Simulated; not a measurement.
# How fast states decay through CsNa2LiS2

Aim: relax a made-up compound, CsNa2LiS2, and see how good a tunnel barrier it would be. It is built by putting Cs for part of the Li in the NaLiS structure of space group P4/nmm, with the volume rescaled by atomic radii. The parent structure comes from the Materials Project.

Method: PBE DFT, plane waves, PAW files, in the first sound run; inputs show where later runs differ.

This is a report of a sequence of runs, with most program output left out.

The structure was built from a prototype and need not be the compound's stable phase.

## (1) Starting point

It takes space group P-4m2 (No. 115, tetragonal). Conventional cell: a = 4.388 Å, b = 4.388 Å, c = 7.092 Å, α = 90.00°, β = 90.00°, γ = 90.00°. Nearest to Na lie 5 S at 3.06 to 3.25 Å. Cs has 4 S at 2.68 Å nearest. Li has 4 S at 2.68 Å nearest. Nearest to S lie 2 Cs at 2.68 Å and 2 Li at 2.68 Å and 5 Na at 3.06 to 3.25 Å. It derives from NaLiS. Cs for part of the Li in the NaLiS structure of space group P4/nmm. Farther neighbours and most contacts between anions are not listed.

As a file:

```cif
data_structure
_symmetry_space_group_name_H-M 'P-4m2'
_symmetry_Int_Tables_number 115
_cell_length_a 4.3884
_cell_length_b 4.3884
_cell_length_c 7.0921
_cell_angle_alpha 90.000
_cell_angle_beta 90.000
_cell_angle_gamma 90.000
_cell_volume 136.58
loop_
_atom_site_label
_atom_site_type_symbol
_atom_site_symmetry_multiplicity
_atom_site_Wyckoff_symbol
_atom_site_fract_x
_atom_site_fract_y
_atom_site_fract_z
_atom_site_occupancy
Na1 Na 2 g 0.50000 0.00000 0.64855 1
Cs1 Cs 1 b 0.50000 0.50000 0.00000 1
Li1 Li 1 a 0.00000 0.00000 0.00000 1
S1 S 2 g 0.50000 0.00000 0.21675 1
```

## (2) Relaxing the new crystal

The substituted atoms don't fit the parent's cell, so cell and atoms relax together. A small smearing keeps the run stable in case the gap closes on the way.

Input file input.yaml:

```yaml
crystal:
  lattice:
    - [4.3883569548, 0.0, 0.0]
    - [0.0, 4.3883569548, 0.0]
    - [0.0, 0.0, 7.0921194552]
  atoms:
    - { symbol: Na, position: [0.5, 0.0, 0.64855203] }
    - { symbol: Na, position: [0.0, 0.5, 0.35144797] }
    - { symbol: Cs, position: [0.5, 0.5, 0.0] }
    - { symbol: Li, position: [0.0, 0.0, 0.0] }
    - { symbol: S, position: [0.5, 0.0, 0.21674588] }
    - { symbol: S, position: [0.0, 0.5, 0.78325412] }
kpoints:
  mp_grid: { grid: [6, 6, 4] }
scf:
  occupations: { method: gaussian, width: 0.03 }
hamiltonian:
  xc: pbe
output:
  forces: true
  stress: true
relax:
  f_tol: 0.02
  max_steps: 60
  cell: {}
```

On the command line:

```
> dft run input.yaml --threads 2 --pin off --max-ram 4096MiB --backend cpu --events-out ev --progress --plain --runs-dir out
```

Elapsed: 38 s, on 2 threads of Arm Neoverse V2, shared host; peak memory 0.44 GiB.

The steps of the relaxation:

| step | energy less that of the first step (eV) | largest force component (eV/Å) | pressure (GPa) | volume (Å³) |
| --- | --- | --- | --- | --- |
| 1 | 0.0000 | 3.5744 | 11.57 | 136.58 |
| 2 | -1.4895 | 1.6679 | 5.50 | 145.07 |
| 3 | -2.1704 | 0.0951 | 1.99 | 153.94 |
| 4 | -2.2466 | 0.1130 | 0.44 | 163.90 |
| 5 | -2.2522 | 0.0194 | 0.10 | 165.58 |
| 6 | -2.2528 | 0.0064 | 0.01 | 166.41 |
| 7 | -2.2530 | 0.0022 | 0.01 | 166.89 |
| 8* | -2.2560 | 0.0022 | 0.06 | 166.89 |
| 9 | -2.2561 | 0.0011 | -0.01 | 167.35 |
| 10* | -2.2561 | 0.0011 | -0.01 | 167.35 |

Relaxation steps marked * repeat the geometry before them on a plane-wave basis chosen anew for their cell, so energy and pressure can jump there.

Forces are held to the 8 operations that the run works with; a distortion that breaks them can't arise in this run.

| conventional cell, symmetrised | before | after | change |
| --- | --- | --- | --- |
| a (Å) | 4.388 | 4.609 | +5.0 % |
| b (Å) | 4.388 | 4.609 | +5.0 % |
| c (Å) | 7.092 | 7.877 | +11.1 % |
| volume (Å³/atom) | 22.76 | 27.89 | +22.5 % |

The atoms that moved most (Å, as changes of fractional coordinates times the final cell):

| atom | dx | dy | dz | length |
| --- | --- | --- | --- | --- |
| S6 | 0.000 | 0.000 | -0.393 | 0.393 |
| S5 | 0.000 | 0.000 | 0.393 | 0.393 |
| Na1 | 0.000 | 0.000 | -0.299 | 0.299 |
| Na2 | 0.000 | 0.000 | 0.299 | 0.299 |

Final coordinates:

```xyz
6
Lattice="4.6093 0.0000 0.0000 0.0000 4.6093 0.0000 0.0000 0.0000 7.8770" Properties=species:S:1:pos:R:3 pbc="T T T"
Na    2.3047    0.0000    4.8095
Na    0.0000    2.3047    3.0675
Cs    2.3047    2.3047    0.0000
Li    0.0000    0.0000    0.0000
S     2.3047    0.0000    2.1005
S     0.0000    2.3047    5.7764
```

Numbers from this step:

```
free energy  : -10656.6996 eV
Fermi energy : 3.661 eV
pressure     : -0.005979 GPa
```

The largest force component on a free atom ends at 0.0011 eV/Å.

## (3) Band edges

The energy window and the wavevectors of the next steps follow from the band edges, so these are searched first, off the mesh as well.

Input file input.yaml:

```yaml
crystal:
  lattice:
    - [4.6093088155, 0.0, 0.0]
    - [0.0, 4.6093088155, 0.0]
    - [0.0, 0.0, 7.8769814815]
  atoms:
    - { symbol: Na, position: [0.5, 0.0, 0.6105780843] }
    - { symbol: Na, position: [0.0, 0.5, 0.3894219157] }
    - { symbol: Cs, position: [0.5, 0.5, 0.0] }
    - { symbol: Li, position: [0.0, 0.0, 0.0] }
    - { symbol: S, position: [0.5, 0.0, 0.2666679098] }
    - { symbol: S, position: [0.0, 0.5, 0.7333320902] }
kpoints:
  mp_grid: { grid: [6, 6, 4] }
  band_path: { path: [VBM, CBM], npoints: 30 }
scf:
  occupations: { method: fixed }
hamiltonian:
  xc: pbe
output:
  eigenvalues: true
  write_potential: true
  write_density: true
  volumetric_format: npy
  elf: true
```

The job ended after 18 s (2 threads; peak memory 0.43 GiB).

Numbers from this step:

```
free energy         : -10656.6997 eV
Fermi energy        : 3.011 eV
gap on the k-mesh   : 1.299 eV
gap on path         : 1.299 eV, by band count; negative where bands overlap
direct gap on path  : 1.577 eV
edge places on path : 0, 0.9639 1/A along the path
```

The electronic bands at the labelled points (eV, zero at the Fermi level (highest filled level under fixed occupations); v1 is the highest filled band, c1 the lowest empty one):

| point | v4 | v3 | v2 | v1 | c1 | c2 | c3 | c4 |
| --- | --- | --- | --- | --- | --- | --- | --- | --- |
| VBM | -1.16 | -0.66 | -0.66 | 0.00 | 2.80 | 3.19 | 3.19 | 5.55 |
| halfway | -1.00 | -0.87 | -0.52 | -0.19 | 2.84 | 3.37 | 3.59 | 4.44 |
| CBM | -0.50 | -0.50 | -0.28 | -0.28 | 1.30 | 2.52 | 4.03 | 5.99 |

Electrostatic potential energy in the ac plane at fractional y = 0.000, with atoms of Na and Li and S within 0.2 Å of it. With pseudopotentials it is smooth inside the atoms' cores, unlike the true potential.

Values in eV, 23 rows by 14 columns, each cell a mean:
```
-30 -19  -5   2   4   5   5   5   5   5   3   0 -10 -25
-12  -6   0   3   4   5   5   5   5   5   4   2  -2  -9
  1   2   3   4   5   5   5   5   5   5   5   4   3   2
  5   5   5   5   5   5   5   5   5   5   5   5   5   5
  7   7   7   6   5   5   4   4   4   5   6   6   7   7
  8   7   7   6   5   3   2   1   2   4   5   6   7   8
  8   8   7   5   3  -1  -6  -9  -4   1   4   6   7   8
  8   7   6   5   1 -11 -30 -34 -23  -4   3   6   7   8
  8   7   6   4  -1 -20 -35 -35 -32 -10   2   5   7   7
  7   7   6   4   0 -15 -33 -35 -28  -7   2   5   7   7
  7   7   6   5   3  -3 -14 -18  -9   0   4   6   7   7
  7   7   7   6   5   4   2   1   3   4   6   7   7   7
  7   7   7   7   7   6   5   5   5   6   7   7   7   7
  8   8   8   8   7   5   2   1   3   6   7   8   8   8
  8   8   8   8   4  -4 -16 -20 -12   0   6   8   8   8
  8   8   8   7  -1 -22 -33 -31 -31 -13   4   8   8   8
  8   8   8   6  -5 -28 -28 -22 -31 -20   2   7   8   8
  7   8   8   6  -2 -23 -31 -29 -31 -14   3   7   8   8
  6   7   7   7   4  -7 -21 -25 -16  -2   6   7   7   6
  3   4   5   7   6   5   1   0   3   6   7   6   5   4
 -5  -1   3   5   6   7   6   6   7   7   6   4   1  -3
-22 -14  -2   3   5   6   7   7   7   6   5   2  -6 -18
-34 -24  -7   2   4   6   6   6   6   5   3   0 -13 -30
```
Columns run along a (4.6 Å; values clipped at the 3rd and 97th percentile), rows up along c (7.9 Å). Atoms in or near the plane, at fractional coordinates: Na at (0.50, 0.61), Li at (0.00, 0.00), S at (0.50, 0.27).

Valence density in the ac plane at fractional y = 0.000, with atoms of Na and Li and S within 0.2 Å of it. It is the smooth field of the valence electrons, not physical close to the nuclei.

Values in e/Å³, 23 rows by 14 columns, each cell a mean:
```
 5  1  0  0  0  0  0  0  0  0  0  0  0  3
 1  0  0  0  0  0  0  0  0  0  0  0  0  0
 0  0  0  0  0  0  0  0  0  0  0  0  0  0
 0  0  0  0  0  0  0  0  0  0  0  0  0  0
 0  0  0  0  0  0  0  0  0  0  0  0  0  0
 0  0  0  0  0  0  0  0  0  0  0  0  0  0
 0  0  0  0  0  0  1  1  0  0  0  0  0  0
 0  0  0  0  0  1  6  8  3  0  0  0  0  0
 0  0  0  0  0  3 13 18  8  1  0  0  0  0
 0  0  0  0  0  2  9 12  5  1  0  0  0  0
 0  0  0  0  0  0  2  2  1  0  0  0  0  0
 0  0  0  0  0  0  0  0  0  0  0  0  0  0
 0  0  0  0  0  0  0  0  0  0  0  0  0  0
 0  0  0  0  0  0  0  0  0  0  0  0  0  0
 0  0  0  0  0  1  1  1  1  0  0  0  0  0
 0  0  0  0  1  1  1  1  1  1  0  0  0  0
 0  0  0  0  1  1  1  0  1  1  0  0  0  0
 0  0  0  0  1  1  1  1  1  1  0  0  0  0
 0  0  0  0  0  1  1  1  1  1  0  0  0  0
 0  0  0  0  0  0  0  1  0  0  0  0  0  0
 0  0  0  0  0  0  0  0  0  0  0  0  0  0
 2  1  0  0  0  0  0  0  0  0  0  0  0  1
 7  3  0  0  0  0  0  0  0  0  0  0  1  5
```
Columns run along a (4.6 Å), rows up along c (7.9 Å). Atoms in or near the plane, at fractional coordinates: Na at (0.50, 0.61), Li at (0.00, 0.00), S at (0.50, 0.27).

ELF in the ac plane at fractional y = 0.000, with atoms of Na and Li and S within 0.2 Å of it. It is the smooth field of the valence electrons, not physical close to the nuclei.

Values in units of 1e-1, 23 rows by 14 columns, each cell a mean:
```
 9.8  7.0  0.9  0.2  0.4  0.4  0.3  0.3  0.3  0.4  0.3  0.1  2.9  9.0
 3.4  1.3  0.1  0.2  0.2  0.2  0.2  0.2  0.2  0.2  0.2  0.1  0.4  2.4
 0.2  0.2  0.3  0.4  0.3  0.2  0.1  0.1  0.1  0.2  0.3  0.4  0.3  0.2
 0.7  0.7  0.7  0.6  0.4  0.2  0.1  0.1  0.1  0.2  0.5  0.7  0.8  0.7
 0.8  0.8  0.7  0.6  0.3  0.1  0.1  0.1  0.1  0.2  0.4  0.6  0.7  0.8
 0.6  0.6  0.6  0.4  0.1  0.2  0.6  0.8  0.4  0.1  0.2  0.5  0.6  0.6
 0.4  0.4  0.4  0.2  0.3  1.8  4.1  4.7  3.3  0.9  0.1  0.3  0.4  0.4
 0.3  0.3  0.2  0.1  1.2  4.9  5.8  5.4  5.9  3.5  0.3  0.1  0.3  0.3
 0.3  0.3  0.2  0.1  2.3  5.7  4.1  2.5  5.3  4.9  0.7  0.1  0.2  0.3
 0.2  0.2  0.1  0.1  1.7  5.3  5.2  4.3  5.7  4.1  0.5  0.1  0.2  0.2
 0.2  0.2  0.2  0.1  0.4  2.4  4.6  5.0  3.9  1.4  0.2  0.1  0.2  0.2
 0.2  0.2  0.4  0.7  0.6  0.4  0.5  0.7  0.5  0.5  0.7  0.6  0.3  0.2
 0.2  0.5  1.4  3.1  4.2  4.6  4.5  4.5  4.5  4.5  3.9  2.3  0.9  0.3
 0.3  0.9  2.6  5.2  6.9  7.8  8.2  8.3  8.1  7.5  6.3  4.1  1.8  0.5
 0.4  1.3  3.7  6.4  7.8  8.4  8.5  8.4  8.5  8.3  7.3  5.4  2.6  0.7
 0.5  1.7  4.6  7.1  8.2  7.9  5.3  3.8  6.6  8.2  7.9  6.2  3.4  0.9
 0.6  2.1  5.1  7.5  8.3  7.0  1.9  0.3  4.1  8.0  8.1  6.7  3.9  1.2
 0.8  2.4  5.4  7.6  8.4  7.9  4.6  2.9  6.2  8.4  8.2  6.9  4.2  1.4
 1.0  2.5  5.5  7.5  8.3  8.6  8.2  7.9  8.4  8.6  8.1  6.9  4.3  1.6
 0.4  1.4  4.4  7.0  7.8  8.2  8.3  8.4  8.3  8.1  7.6  6.2  3.0  0.7
 1.0  0.4  1.3  4.9  6.4  6.7  6.8  6.8  6.8  6.6  6.1  3.3  0.7  0.6
 7.9  4.1  0.4  1.7  3.6  3.8  3.7  3.7  3.7  3.8  3.1  0.8  1.3  6.3
10.0  8.3  1.4  0.4  1.2  1.3  1.2  1.1  1.2  1.3  0.9  0.2  4.0  9.8
```
Columns run along a (4.6 Å), rows up along c (7.9 Å). Atoms in or near the plane, at fractional coordinates: Na at (0.50, 0.61), Li at (0.00, 0.00), S at (0.50, 0.27).

The searched edges give 1.30 eV, as on the mesh.

## (4) Decaying states in the gap, plane (001), k-mesh 6×6×4

This step: PBE DFT, plane waves, PAW files; complex bands by layer matching along the plane's normal.

The same crystal is laid in a cell whose first two vectors span the (001) plane (indices of the standard conventional cell, whose axes can be ordered otherwise than in the bulk input). At fixed energy and wavevector in the plane the solver finds all kz, real and complex. A few wavevectors are listed, (0, 0), (-0.5, -0.5) and (0.5, 0) in units of the plane's reciprocal vectors; the slowest state needn't be among them.

Input file input.yaml:

```yaml
crystal:
  lattice:
    - [4.609308816, 0.0, 0.0]
    - [0.0, 4.609308816, 0.0]
    - [0.0, 0.0, 7.876981482]
  atoms:
    - { symbol: Na, position: [0.5, 0.0, 0.6105780843] }
    - { symbol: Na, position: [0.0, 0.5, 0.3894219157] }
    - { symbol: Cs, position: [0.5, 0.5, 0.0] }
    - { symbol: Li, position: [0.0, 0.0, 0.0] }
    - { symbol: S, position: [0.5, 0.0, 0.2666679098] }
    - { symbol: S, position: [0.0, 0.5, 0.7333320902] }
kpoints:
  mp_grid: { grid: [6, 6, 4] }
scf:
  occupations: { method: fixed }
hamiltonian:
  xc: pbe
output:
  eigenvalues: true
  transmission:
    leads: [[0, 0]]
    kpoints: [[0.0, 0.0], [-0.5, -0.5], [0.5, 0.0]]
    e_range: [-1.0, 2.3]
    de: 0.07
```

Run time: 27 s. Hardware: 2 threads; peak memory 0.66 GiB.

Numbers from this step:

| Quantity | Value |
| --- | --- |
| level to which the leads are filled | 0.6493 eV from the Fermi level |
| decay constant at the filling level, zone centre | 0.2004 Å⁻¹ |
| decay constant at the filling level, slowest listed point | 0.2004 Å⁻¹ |

K parallel (0, 0); values up to 1.5 1/Å, a degenerate pair printed once or twice; energies at which all values exceed this have no row. Im kz of the slowest decaying states against energy, zero at the highest filled level on the SCF mesh:

| energy (eV) | decay 1 (Å⁻¹) | decay 2 (Å⁻¹) | decay 3 (Å⁻¹) | decay 4 (Å⁻¹) |
| --- | --- | --- | --- | --- |
| -1.00 | 0.444 | 0.672 | 0.918 | - |
| -0.86 | 0.361 | 0.671 | 0.903 | - |
| -0.72 | 0.0489 | 0.235 | 0.670 | 0.888 |
| -0.58 | 0.138 | 0.668 | 0.872 | - |
| -0.44 | 0.103 | 0.177 | 0.665 | 0.857 |
| -0.37 | 0.114 | 0.191 | 0.663 | 0.849 |
| -0.23 | 0.210 | 0.659 | 0.833 | - |
| -0.09 | 0.127 | 0.221 | 0.655 | 0.817 |
| -0.02 | 0.222 | 0.225 | 0.652 | 0.809 |
| 0.05 | 0.227 | 0.281 | 0.649 | 0.801 |
| 0.19 | 0.228 | 0.359 | 0.643 | 0.785 |
| 0.33 | 0.225 | 0.413 | 0.635 | 0.769 |
| 0.47 | 0.218 | 0.453 | 0.627 | 0.753 |
| 0.61 | 0.207 | 0.486 | 0.617 | 0.737 |
| 0.68 | 0.200 | 0.500 | 0.611 | 0.729 |
| 0.82 | 0.183 | 0.524 | 0.599 | 0.714 |
| 0.96 | 0.159 | 0.544 | 0.584 | 0.699 |
| 1.10 | 0.125 | 0.561 | 0.567 | 0.686 |
| 1.24 | 0.0701 | 0.548 | 0.576 | 0.672 |
| 1.38 | 0.526 | 0.588 | 0.660 | 1.34 |
| 1.52 | 0.502 | 0.599 | 0.648 | 1.32 |
| 1.66 | 0.474 | 0.608 | 0.636 | 1.30 |
| 1.73 | 0.458 | 0.612 | 0.630 | 1.29 |
| 1.87 | 0.425 | 0.619 | 0.619 | 1.27 |
| 2.01 | 0.385 | 0.607 | 0.625 | 1.25 |
| 2.15 | 0.338 | 0.595 | 0.630 | 1.23 |
| 2.29 | 0.0234 | 0.278 | 0.583 | 0.634 |

K parallel (0, 0). Re kz of states that move upwards against energy, zero at the highest filled level on the SCF mesh:

| energy (eV) | channel 1 (Å⁻¹) | channel 2 (Å⁻¹) |
| --- | --- | --- |
| -1.00 | -0.220 | - |
| -0.93 | -0.181 | - |
| -0.79 | -0.0881 | - |
| -0.72 | - | - |
| -0.65 | - | - |
| -0.58 | -0.203 | -0.203 |
| -0.44 | - | - |
| -0.37 | - | - |
| -0.30 | - | - |
| -0.23 | 0.126 | 0.126 |
| -0.09 | - | - |
| -0.02 | - | - |
| 0.05 | - | - |
| 0.19 | - | - |
| 0.26 | - | - |
| 0.33 | - | - |
| 0.40 | - | - |
| 0.54 | - | - |
| 0.61 | - | - |
| 0.68 | - | - |
| 0.75 | - | - |
| 0.89 | - | - |
| 0.96 | - | - |
| 1.03 | - | - |
| 1.10 | - | - |
| 1.24 | - | - |
| 1.31 | 0.0314 | - |
| 1.38 | 0.0850 | - |
| 1.52 | 0.144 | - |
| 1.59 | 0.168 | - |
| 1.66 | 0.189 | - |
| 1.73 | 0.210 | - |
| 1.87 | 0.249 | - |
| 1.94 | 0.268 | - |
| 2.01 | 0.288 | - |
| 2.08 | 0.308 | - |
| 2.22 | 0.356 | - |
| 2.29 | - | - |

K parallel (-0.5, -0.5); values up to 1.5 1/Å, a degenerate pair printed once or twice; energies at which all values exceed this have no row. Table of Im kz of the slowest decaying states by energy, zero at the highest filled level on the SCF mesh:

| energy (eV) | decay 1 (Å⁻¹) | decay 2 (Å⁻¹) | decay 3 (Å⁻¹) | decay 4 (Å⁻¹) |
| --- | --- | --- | --- | --- |
| -1.00 | 0.219 | 0.403 | 0.403 | - |
| -0.86 | 0.0517 | 0.284 | 0.337 | 0.337 |
| -0.65 | 0.105 | 0.343 | 1.50 | - |
| -0.51 | 0.0824 | 0.235 | 0.235 | 0.369 |
| -0.37 | 0.329 | 0.389 | 1.47 | - |
| -0.16 | 0.395 | 0.409 | 1.45 | - |
| -0.02 | 0.418 | 0.421 | 1.44 | - |
| 0.12 | 0.153 | 0.424 | 0.439 | 1.43 |
| 0.33 | 0.241 | 0.429 | 0.459 | 1.40 |
| 0.47 | 0.280 | 0.429 | 0.468 | 1.39 |
| 0.68 | 0.324 | 0.426 | 0.477 | 1.37 |
| 0.82 | 0.347 | 0.422 | 0.480 | 1.35 |
| 0.96 | 0.366 | 0.416 | 0.482 | 1.34 |
| 1.17 | 0.391 | 0.405 | 0.482 | 1.32 |
| 1.31 | 0.395 | 0.405 | 0.481 | 1.30 |
| 1.45 | 0.383 | 0.417 | 0.478 | 1.28 |
| 1.66 | 0.363 | 0.432 | 0.472 | 1.26 |
| 1.80 | 0.346 | 0.441 | 0.466 | 1.24 |
| 1.94 | 0.327 | 0.449 | 0.459 | 1.22 |
| 2.15 | 0.293 | 0.445 | 0.458 | 1.19 |
| 2.29 | 0.265 | 0.433 | 0.464 | 1.17 |

K parallel (0.5, 0); values up to 1.5 1/Å, a degenerate pair printed once or twice; energies at which all values exceed this have no row. Table of Im kz of the slowest decaying states by energy, zero at the highest filled level on the SCF mesh:

| energy (eV) | decay 1 (Å⁻¹) | decay 2 (Å⁻¹) | decay 3 (Å⁻¹) | decay 4 (Å⁻¹) |
| --- | --- | --- | --- | --- |
| -1.00 | 0.0595 | 0.186 | 0.817 | 0.852 |
| -0.86 | 0.143 | 0.781 | 0.837 | 0.842 |
| -0.72 | 0.738 | 0.774 | 0.822 | 1.16 |
| -0.58 | 0.665 | 0.683 | 0.806 | 1.14 |
| -0.44 | 0.117 | 0.165 | 0.345 | 0.601 |
| -0.37 | 0.171 | 0.217 | 0.535 | 0.585 |
| -0.23 | 0.240 | 0.287 | 0.339 | 0.696 |
| -0.09 | 0.287 | 0.337 | 0.563 | 0.742 |
| -0.02 | 0.307 | 0.358 | 0.602 | 0.744 |
| 0.05 | 0.324 | 0.377 | 0.630 | 0.736 |
| 0.19 | 0.353 | 0.410 | 0.667 | 0.721 |
| 0.33 | 0.377 | 0.440 | 0.691 | 0.705 |
| 0.47 | 0.397 | 0.468 | 0.689 | 0.707 |
| 0.61 | 0.414 | 0.494 | 0.672 | 0.718 |
| 0.68 | 0.421 | 0.506 | 0.664 | 0.722 |
| 0.82 | 0.433 | 0.533 | 0.648 | 0.729 |
| 0.96 | 0.444 | 0.561 | 0.631 | 0.733 |
| 1.10 | 0.452 | 0.596 | 0.614 | 0.735 |
| 1.24 | 0.458 | 0.596 | 0.661 | 0.726 |
| 1.38 | 0.463 | 0.578 | 0.686 | 0.734 |
| 1.52 | 0.466 | 0.559 | 0.678 | 0.732 |
| 1.66 | 0.468 | 0.539 | 0.669 | 0.729 |
| 1.73 | 0.468 | 0.529 | 0.664 | 0.728 |
| 1.87 | 0.468 | 0.507 | 0.654 | 0.719 |
| 2.01 | 0.466 | 0.483 | 0.643 | 0.704 |
| 2.15 | 0.457 | 0.464 | 0.630 | 0.688 |
| 2.29 | 0.428 | 0.461 | 0.617 | 0.671 |

At the listed wavevectors the last open channel is at -0.02 eV and the next at +1.31 eV on the grid. At +0.68 eV, the grid energy nearest the filling level (the middle of the gap on the SCF mesh), the slowest state at the listed wavevectors decays with κ = 0.200 Å⁻¹, its amplitude falling by e over 5.0 Å. Through 1 nm of this crystal that state's transmission falls by exp(−2 × 0.200 Å⁻¹ × 10 Å) = 0.018.

## (5) Decay over the two-dimensional zone

The listed points could miss the slowest state, so one energy near mid-gap is solved on a mesh of 8×8.

Changes to input.yaml since step 4:

```diff
@@ -20,6 +20,2 @@
   eigenvalues: true
-  transmission:
-    leads: [[0, 0]]
-    kpoints: [[0.0, 0.0], [-0.5, -0.5], [0.5, 0.0]]
-    e_range: [-1.0, 2.3]
-    de: 0.07
+  transmission: { leads: [[0, 0]], kmesh: [8, 8], e_range: [0.65, 0.66], de: 0.05 }
```

The job ended after 28 s (2 threads; peak memory 0.71 GiB).

Numbers from this step:

```yaml
least_decay_constant_on_the_mesh: 0.2036 Å⁻¹
```

Slowest decay constant (1/Å; 0 where a channel is open) over k1 and k2. At 0.6500 eV from the Fermi level.

Values, 8 rows by 8 columns:
```
0.338 0.359 0.446 0.448 0.419 0.448 0.446 0.359
0.424 0.446 0.431 0.393 0.365 0.393 0.431 0.446
0.467 0.448 0.393 0.316 0.266 0.316 0.393 0.448
0.418 0.419 0.365 0.266 0.204 0.266 0.365 0.419
0.467 0.448 0.393 0.316 0.266 0.316 0.393 0.448
0.424 0.446 0.431 0.393 0.365 0.393 0.431 0.446
0.338 0.359 0.446 0.448 0.419 0.448 0.446 0.359
0.318 0.338 0.424 0.467 0.418 0.467 0.424 0.338
```
Columns: k1 (b1) from -0.5 to 0.375; rows upwards: k2 (b2) from -0.5 to 0.375.

The least value on the mesh is 0.204 Å⁻¹ at +0.65 eV. At that energy the listed points give about 0.203 Å⁻¹ by interpolation, so the mesh holds no clearly slower state.

(Continued in part 2 of 2.)

[Logs are printed without paths, hosts, clocks, repeated set-up lines and the standing remarks that a program may print on its own settings, such as how far it seeks lower states.]

[Hosts, paths, dates, database ids (printed as entryN), source tags and the programs' standing remarks are cut or masked in the printed files.]
